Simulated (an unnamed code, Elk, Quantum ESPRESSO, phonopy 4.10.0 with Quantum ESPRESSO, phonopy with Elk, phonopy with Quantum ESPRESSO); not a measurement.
## GaC (P4/mmm once relaxed): modes at Γ in several programs

Is this structure of GaC (P4/mmm once relaxed) stable at the zone centre, and do the programs agree?

Method: DFT LDA, scalar-relativistic, plane waves, JTH PAW pseudopotentials (first level), in Quantum ESPRESSO 7.5.

The structure was built from a prototype and need not be the compound's stable phase.

## (1) The starting structure

It takes space group P4mm (No. 99, tetragonal). Conventional cell: a = 3.039 Å, b = 3.039 Å, c = 2.879 Å, α = 90.00°, β = 90.00°, γ = 90.00°. Ga has 4 C at 2.15 Å nearest. Nearest to C lie 4 Ga at 2.15 Å. Farther neighbours are not listed.

## (2) A first look

A cheap run with smearing and empty bands tells whether the crystal has a gap, which sets the smearing width and the k meshes later on.

This step: DFT LDA, scalar-relativistic, plane waves, PAW; PAW set soft_1 (unnamed code).

Contents of input.yaml:

```yaml
crystal:
  lattice:
    - [3.03936, 0.0, 0.0]
    - [0.0, 3.03936, 0.0]
    - [0.0, 0.0, 2.87948]
  atoms:
    - { symbol: Ga, position: [0.0, 0.0, 0.127415] }
    - { symbol: C, position: [0.5, 0.5, 0.162585] }
kpoints:
  mp_grid: { grid: [6, 6, 6] }
hamiltonian:
  xc: lda
  pseudopotentials: { kind: paw, paw: { folder: soft_1 }, xc_functional: pbe }
scf:
  occupations: { method: gaussian, width: 0.1 }
output:
  forces: true
  stress: true
  eigenvalues: true
```

Command:

```console
dft run input.yaml --threads 2 --pin off --max-ram 5120MiB --backend cpu --events-out ev --progress --plain --runs-dir out
```

Numbers of over 12 decimals in the logs are rounded to 6 here.

The program printed:

```text
Engine: dft, x86_64-unknown-linux-gnu
Pseudopotentials: kind: paw
Pseudopotential: Ga, paw, valence charge 13, recommended cutoff 420 eV (normal), soft_1/Ga.paw
Pseudopotential: C, paw, valence charge 4, recommended cutoff 420 eV (normal), soft_1/C.paw
Functional definition: SPW92
  exchange = slater_x
  correlation = pw_c
Crystal: 2 atoms, lattice volume = 26.600 Å³
Basis set: ecut = 420 eV, 489 PW (Γ)
Bands: 13, of which v1, the nominal top of the filled ones, is band 9 counted from 1 (8 counted from 0)
Symmetry: 8 space group operations
Space group: P4mm (ITA 99), of the structure as read, at distance tolerance 3.0e-5 Å
k-points: 40 of 216 (time reversal used)
Non-local potential: Ga, projectors of the file, l = 0: 2, l = 1: 2, l = 2: 3, l = 3: 1
Non-local potential: C, projectors of the file, l = 0: 2, l = 1: 2, l = 2: 1
[...]
E_ewald      = -1423.722167
  E_core_change = 1.791314  (= ΣΔE_core)
  E_smearing   = -0.004460  (= −TS)
  E_closure    = 0.000000  (closes the sum)
  Σ components = -3946.582765   (vs F -3946.582765, Δ=0.00e0)
--- Forces (eV/Å), atoms counted from 1 ---
  atom   1  Ga     0.00000000     0.00000000     0.23734910
  atom   2  C      0.00000000     0.00000000    -0.23736499
  max |Σ_I F_I| component: 1.59e-5 eV/Å
--- Stress (GPa, compression-positive) ---
      -14.593669       0.000000      -0.000000
        0.000000     -14.593669       0.000000
       -0.000000       0.000000      -9.330457
  P = ⅓ Tr σ = -12.8393 GPa (-128.393 kbar)
--- Band table (eV; the first three rows and the last of 40) ---
  k-point 0: bands = [... 5 lower, -4.7905, 7.3427, 7.3427, 9.1472, 9.5096, 16.7813, 18.1825, 20.9376]
  k-point 1: bands = [... 5 lower, -4.3996, 7.2278, 7.5339, 7.5339, 10.0244, 17.1931, 17.4469, 21.4295]
  k-point 2: bands = [... 5 lower, -3.3886, 4.3500, 7.9463, 7.9463, 11.0738, 15.1295, 18.3537, 21.6458]
  k-point 39: bands = [... 5 lower, 1.7618, 4.4355, 4.4355, 7.2603, 8.4717, 9.9509, 14.6880, 14.6880]
[key lines of the parts left out:]
SCF converged after 7 iterations
Free energy (F): -3946.582765 eV
Fermi energy:    8.353165 eV
```

Elapsed: 0.36 s, on 2 threads of AMD EPYC 9B45 (Zen 5), shared host; peak memory 0.32 GiB; 0.6 s of CPU time.

Worked out from the results:

```
pressure          : -12.84 GPa
volume per atom   : 13.30 Å³
gap on the k-mesh : 0 eV
```

No gap opens on this mesh, so smearing is kept; the start stands at -13 GPa.

## (3) The level's own cell, Quantum ESPRESSO LDA

A level has its own equilibrium cell, which is sought here; levels that aren't relaxed below take the first one's cell. Plane waves with JTH PAW potentials: the basis doesn't move with the atoms and converges with the cutoff.

This step: DFT LDA, scalar-relativistic, plane waves, JTH PAW pseudopotentials (Quantum ESPRESSO 7.5).

Contents of relax.py:

```python
import os
import numpy as np
from ase.io import read, write
from ase.calculators.espresso import Espresso, EspressoProfile
from ase.constraints import FixSymmetry
from ase.optimize import BFGS
from ase.filters import FrechetCellFilter

def calculator(label):
    return Espresso(profile=EspressoProfile(command='mpirun -n 2 pw.x -nk 2', pseudo_dir=os.path.abspath('pseudo')), directory=label,
                    pseudopotentials={'Ga': 'Ga.upf', 'C': 'C.upf'}, kpts=(14, 14, 14),
                    input_data=dict(ecutwfc=68.0, ecutrho=340.0, occupations='smearing', smearing='fd', degauss=0.00735, conv_thr=1e-10,
                                    mixing_beta=0.7, electron_maxstep=200, tprnfor=True, tstress=True))

atoms = read('POSCAR')
atoms.set_constraint(FixSymmetry(atoms, symprec=1e-3))
atoms.calc = calculator('relax')
opt = BFGS(FrechetCellFilter(atoms), trajectory='relax.traj')
if not opt.run(fmax=0.002, steps=80):
    raise RuntimeError('relaxation not converged')
print('cell', atoms.cell.cellpar().round(4), 'volume per atom', round(atoms.get_volume() / len(atoms), 4))
```

Contents of POSCAR:

```
Ga C 
 1.0000000000000000
     3.0393599999999998    0.0000000000000000    0.0000000000000000
     0.0000000000000000    3.0393599999999998    0.0000000000000000
     0.0000000000000000    0.0000000000000000    2.8794800000000000
 Ga  C  
   1   1
Direct
  0.0000000000000000  0.0000000000000000  0.1274150000000000
  0.5000000000000000  0.5000000000000000  0.1625850000000000
```

Command:

```console
python relax.py
```

The program printed:

```text
[banners, grids, parts of the stress and lines that vanish by symmetry left out]
[clock times left out]
Step          Energy          fmax
BFGS:    0    -3944.870336        1.235330
BFGS:    1    -3944.916702        0.965878
BFGS:    2    -3944.989383        0.325221
BFGS:    3    -3944.993913        0.337130
[...]
BFGS:   12    -3945.029411        0.008109
BFGS:   13    -3945.029431        0.001808
cell [ 2.9594  2.9594  2.5999 90.     90.     90.    ] volume per atom 11.3846
```

Hardware: 2 MPI ranks.

The steps of the relaxation:

```
step  energy less that of the first step (eV)  largest force (eV/Å)  volume (Å³)
   1                                   0.0000                0.2298        26.60
   2                                  -0.0464                0.2077        26.01
   3                                  -0.1190                0.1114        23.73
   4                                  -0.1236                0.1177        24.01
   5                                  -0.1276                0.1090        24.04
   6                                  -0.1454                0.0361        23.79
   7                                  -0.1552                0.0399        23.23
   8                                  -0.1578                0.0474        22.97
   9                                  -0.1585                0.0413        22.82
  10                                  -0.1586                0.0417        22.81
  11                                  -0.1587                0.0362        22.78
  12                                  -0.1590                0.0200        22.76
  13                                  -0.1591                0.0045        22.76
  14                                  -0.1591                0.0002        22.77
```

| cell as run | before | after | change |
| --- | --- | --- | --- |
| a (Å) | 3.039 | 2.959 | -2.6 % |
| b (Å) | 3.039 | 2.959 | -2.6 % |
| c (Å) | 2.879 | 2.600 | -9.7 % |
| volume (Å³/atom) | 13.30 | 11.38 | -14.4 % |

The atoms that moved most (Å, as changes of fractional coordinates times the final cell):

| atom | dx | dy | dz | length |
| --- | --- | --- | --- | --- |
| Ga1 | 0.000 | 0.000 | 0.046 | 0.046 |
| C2 | 0.000 | 0.000 | -0.046 | 0.046 |

The relaxed structure:

```
CELL_PARAMETERS angstrom
2.95936 0.00000 0.00000
0.00000 2.95936 0.00000
0.00000 0.00000 2.59988
ATOMIC_POSITIONS crystal
Ga 0.00000 0.00000 0.14498
C 0.50000 0.50000 0.14502
```

Worked out from the results:

```
volume per atom : 11.38 Å³
```

The symmetry went from P4mm to P4/mmm, so the modes below belong to that structure, in the cell as given. The cutoff is raised for this step, since the stress converges more slowly than the forces and a low one would shrink the cell.

## (4) Displaced cells, Quantum ESPRESSO LDA (own cell)

At the zone centre all cells move alike, so single atoms of the unit cell are moved, by 0.03 Å along the few directions that symmetry leaves unlike.

Contents of forces.py:

```python
import os
import numpy as np
from ase.io import read, write
from ase.calculators.espresso import Espresso, EspressoProfile
from glob import glob

def calculator(label):
    return Espresso(profile=EspressoProfile(command='mpirun -n 2 pw.x -nk 2', pseudo_dir=os.path.abspath('pseudo')), directory=label,
                    pseudopotentials={'Ga': 'Ga.upf', 'C': 'C.upf'}, kpts=(14, 14, 14),
                    input_data=dict(ecutwfc=50.0, ecutrho=250.0, occupations='smearing', smearing='fd', degauss=0.00735, conv_thr=1e-10,
                                    mixing_beta=0.7, electron_maxstep=200, tprnfor=True, tstress=False))

forces = []
for name in sorted(glob('POSCAR-*')):
    atoms = read(name, format='vasp')
    atoms.calc = calculator(name.replace('POSCAR', 'disp'))
    forces.append(atoms.get_forces())
    print(name, 'energy', round(atoms.get_potential_energy(), 6), 'eV  largest force', round(float(abs(forces[-1]).max()), 5), 'eV/A', flush=True)
np.save('forces.npy', np.array(forces))
```

Contents of POSCAR:

```
Ga C 
 1.0000000000000000
     2.9593559000000003    0.0000000000000000    0.0000000000000000
     0.0000000000000000    2.9593559000000003    0.0000000000000000
     0.0000000000000000    0.0000000000000000    2.5998792000000006
 Ga  C  
   1   1
Direct
  0.0000000000000000  0.0000000000000000  0.1449775000000001
  0.5000000000000000  0.5000000000000000  0.1449775000000001
```

Contents of displace.py:

```python
import phonopy
from phonopy.interface.calculator import read_crystal_structure, write_supercells_with_displacements

cell, info = read_crystal_structure('POSCAR', interface_mode='vasp')
ph = phonopy.Phonopy(cell, supercell_matrix=[1, 1, 1], primitive_matrix='P')
ph.generate_displacements(distance=0.03)
write_supercells_with_displacements('vasp', ph.supercell, ph.supercells_with_displacements)
ph.save('phonopy_disp.yaml')
print(len(ph.supercells_with_displacements), 'displaced supercells of', len(ph.supercell), 'atoms')
```

Command:

```console
python displace.py
python forces.py
```

The program printed:

```text
POSCAR-001 energy -3945.020482 eV  largest force 0.1758 eV/A
POSCAR-002 energy -3945.020497 eV  largest force 0.1759 eV/A
```

Hardware: 2 MPI ranks.

The largest force component is 0.18 eV/Å. The forces are taken at 50 Ry, well under the cutoff of the relaxation, so they carry a larger basis error.

## (5) Force constants by phonopy, Quantum ESPRESSO LDA (own cell)

Forces over shifts give the constants, symmetry fills in the rest, and the drift of the forces is removed so that the acoustic modes vanish at Γ.

Contents of phonons.py:

```python
import numpy as np
import phonopy

ph = phonopy.load('phonopy_disp.yaml', produce_fc=False, is_nac=False)
f = np.load('forces.npy')
ph.forces = f - f.mean(axis=1, keepdims=True)
ph.produce_force_constants()
ph.symmetrize_force_constants()
ph.run_qpoints([[0, 0, 0]])
print('THz', np.round(ph.qpoints.frequencies[0], 3))
ph.set_irreps([0, 0, 0], degeneracy_tolerance=0.05)
ph.show_irreps()
```

Command:

```console
python phonons.py
```

The program printed:

```text
THz [-0.     0.     0.     6.658 13.643 13.643]

-------------------------------
  Irreducible representations
-------------------------------
q-point: [0. 0. 0.]
Point group: 4/mmm
Point group at q-point: 4/mmm

Original rotation matrices:

     1         2         3         4         5         6
 --------  --------  --------  --------  --------  --------
  1  0  0  -1  0  0   0 -1  0   0  1  0  -1  0  0   1  0  0
  0  1  0   0 -1  0   1  0  0  -1  0  0   0 -1  0   0  1  0
  0  0  1   0  0 -1   0  0  1   0  0 -1   0  0  1   0  0 -1

     7         8         9        10        11        12
 --------  --------  --------  --------  --------  --------
  0  1  0   0 -1  0   1  0  0  -1  0  0   0 -1  0   0  1  0
 -1  0  0   1  0  0   0 -1  0   0  1  0  -1  0  0   1  0  0
  0  0  1   0  0 -1   0  0 -1   0  0  1   0  0 -1   0  0  1

    13        14        15        16
 --------  --------  --------  --------
 -1  0  0   1  0  0   0  1  0   0 -1  0
  0  1  0   0 -1  0   1  0  0  -1  0  0
  0  0 -1   0  0  1   0  0 -1   0  0  1

Transformation matrix:

 1.000  0.000  0.000
 0.000  1.000  0.000
 0.000  0.000  1.000

Rotation matrices after transformation matrix:

     E         i        C4        S4        C2        sgh
 --------  --------  --------  --------  --------  --------
  1  0  0  -1  0  0   0 -1  0   0  1  0  -1  0  0   1  0  0
  0  1  0   0 -1  0   1  0  0  -1  0  0   0 -1  0   0  1  0
  0  0  1   0  0 -1   0  0  1   0  0 -1   0  0  1   0  0 -1

    C4        S4        C2'       sgv      C2''       sgd
 --------  --------  --------  --------  --------  --------
  0  1  0   0 -1  0   1  0  0  -1  0  0   0 -1  0   0  1  0
 -1  0  0   1  0  0   0 -1  0   0  1  0  -1  0  0   1  0  0
  0  0  1   0  0 -1   0  0 -1   0  0  1   0  0 -1   0  0  1

    C2'       sgv      C2''       sgd
 --------  --------  --------  --------
 -1  0  0   1  0  0   0  1  0   0 -1  0
  0  1  0   0 -1  0   1  0  0  -1  0  0
  0  0 -1   0  0  1   0  0 -1   0  0  1

Character table:

  1 (  -0.000): Not found. Try adjusting tolerance value in IRREPS.
    ( 3,   0.0) ( 3, 180.0) ( 1,   0.0) ( 1, 180.0) ( 1, 180.0) ( 1,   0.0)
    ( 1,   0.0) ( 1, 180.0) ( 1, 180.0) ( 1,   0.0) ( 1, 180.0) ( 1,   0.0)
    ( 1, 180.0) ( 1,   0.0) ( 1, 180.0) ( 1,   0.0)

  4 (   6.658): A2u
    ( 1,   0.0) ( 1, 180.0) ( 1,   0.0) ( 1, 180.0) ( 1,   0.0) ( 1, 180.0)
    ( 1,   0.0) ( 1, 180.0) ( 1, 180.0) ( 1,   0.0) ( 1, 180.0) ( 1,   0.0)
    ( 1, 180.0) ( 1,   0.0) ( 1, 180.0) ( 1,   0.0)

  5 (  13.643): Eu
    ( 2,   0.0) ( 2, 180.0) ( 0,   0.0) ( 0,   0.0) ( 2, 180.0) ( 2,   0.0)
    ( 0,   0.0) ( 0,   0.0) ( 0,   0.0) ( 0,   0.0) ( 0,   0.0) ( 0,   0.0)
    ( 0,   0.0) ( 0,   0.0) ( 0,   0.0) ( 0,   0.0)
```

Worked out from the results:

| Property | Result |
| --- | --- |
| highest optical zone-centre mode (no LO-TO term) | 455.1 cm⁻¹ |
| lowest optical zone-centre mode | 222.1 cm⁻¹ |

No LO-TO term; unit eigenvectors of the mass-weighted matrix. Modes at Γ, with each element's share of the kinetic energy:

| mode | frequency (cm⁻¹) | Ga % | C % |
| --- | --- | --- | --- |
| 1 | 0.0 | 85 | 15 |
| 2 | 0.0 | 85 | 15 |
| 3 | 0.0 | 85 | 15 |
| 4 | 222.1 | 15 | 85 |
| 5 | 455.1 | 15 | 85 |
| 6 | 455.1 | 15 | 85 |

Displacements in mode 4 (222.1 cm⁻¹), the largest set to 1:
```
Ga1  0.00  0.00 -0.17
C2   0.00  0.00  1.00
```

Displacements in mode 5 (455.1 cm⁻¹), the largest set to 1:
```
Ga1 -0.17  0.00  0.00
C2   1.00  0.00  0.00
```

The lowest optical mode at Γ lies at 222 cm⁻¹.

## (6) Forces on displaced atoms, Elk LDA

An all-electron basis needs no pseudopotential; its forces carry a basis error. Each shift is made both ways, which removes forces left at rest.

This step: DFT LDA, all-electron LAPW, scalar-relativistic valence (Elk 11.2.3 (patched)).

Contents of forces.py:

```python
import os
import numpy as np
from ase.io import read, write
from ase.calculators.elk import ELK, ElkProfile
from glob import glob

def calculator(label):
    return ELK(profile=ElkProfile(command='elk', sppath=os.path.abspath('species') + '/'), directory=label, tasks=[0], xctype=3, ngridk=np.array((14, 14, 16)),
               rgkmax=7.0, gmaxvr=14.0, lmaxo=8, lmaxapw=10, stype=3, swidth=0.00367, epspot=1e-8, epsengy=1e-6, maxscl=200, mixtype=3, nempty=6)

forces = []
for name in sorted(glob('POSCAR-*')):
    atoms = read(name, format='vasp')
    atoms.calc = calculator(name.replace('POSCAR', 'disp'))
    forces.append(atoms.get_forces())
    print(name, 'energy', round(atoms.get_potential_energy(), 6), 'eV  largest force', round(float(abs(forces[-1]).max()), 5), 'eV/A', flush=True)
np.save('forces.npy', np.array(forces))
```

POSCAR is that of step 4.

Changes to displace.py since step 4:

```diff
@@ -5,3 +5,3 @@
 ph = phonopy.Phonopy(cell, supercell_matrix=[1, 1, 1], primitive_matrix='P')
-ph.generate_displacements(distance=0.03)
+ph.generate_displacements(distance=0.03, is_plusminus=True)
 write_supercells_with_displacements('vasp', ph.supercell, ph.supercells_with_displacements)
```

Command:

```console
python displace.py
OMP_NUM_THREADS=2 python forces.py
```

The program printed:

```text
POSCAR-001 energy -53851.984002 eV  largest force 0.18149 eV/A
POSCAR-002 energy -53851.984038 eV  largest force 0.18142 eV/A
POSCAR-003 energy -53851.984038 eV  largest force 0.18142 eV/A
POSCAR-004 energy -53851.984002 eV  largest force 0.18149 eV/A
```

Hardware: 2 threads.

Worked out from the results:

```yaml
net_force_left_over_by_displaced_cell: 0, 0, 0, 0 eV/Å
```

The largest force component is 0.18 eV/Å.

[end of part 1 of 2]

[Host names and launcher messages were left out of these logs when they were recorded.]

[Logs are printed without paths, hosts, clocks, repeated set-up lines and the standing remarks that a program may print on its own settings, such as how far it seeks lower states.]

[Hosts, paths, dates, database ids (printed as entryN), source tags and the programs' standing remarks are cut or masked in the printed files.]
